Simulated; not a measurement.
Records of electronic-structure calculations.

```
Slab bands of Y(0001), 11 layers
1.0
     3.65000    0.00000    0.00000
     1.82500    3.16099    0.00000
     0.00000    0.00000   46.67075
Y
11
Direct
  0.00000 0.00000 0.19963
  0.66667 0.66667 0.25761
  0.00000 0.00000 0.31760
  0.66667 0.66667 0.37714
  0.00000 0.00000 0.43857
  0.66667 0.66667 0.50000
  0.00000 0.00000 0.56143
  0.66667 0.66667 0.62286
  0.00000 0.00000 0.68240
  0.66667 0.66667 0.74239
  0.00000 0.00000 0.80037
# method: plane-wave DFT, PBEsol, built-in PAW (and 2 further levels or steps)
# program: unnamed code
# settings of one run: cutoff 420 eV, 12×12×1 k-mesh, smearing width 0.05 eV, surface Y(0001), 11 layers
# cost: 5 runs, 29 min in all on 4 threads of Arm Neoverse V2, shared host (the runs of this entry)
# notes: The program’s warnings: xc potential rough in thin density. The in-plane lattice is held at a typed value, so part of the relaxation answers the strain against the functional’s own lattice constant. Image-potential states are missing at this level, since the potential falls off too fast in the vacuum.
# work function: 3.31 eV
# largest split over 2k that stays linear in k: 0 eV Å
# level with weight on the outer layers nearest the Fermi level at the zone centre: 0.149 eV
# level with weight on the outer layers nearest the Fermi level at K: -0.0599 eV
```

[Logs are printed without paths, hosts, clocks, repeated set-up lines and the standing remarks that a program may print on its own settings, such as how far it seeks lower states.]

[Hosts, paths, dates, database ids (printed as entryN), source tags and the programs' standing remarks are cut or masked in the printed files.]

[Maps of the electrostatic potential energy from the program leave out the sawtooth potential of an applied field or a dipole correction, so their vacuum need not be flat; planar profiles and work functions include it.]
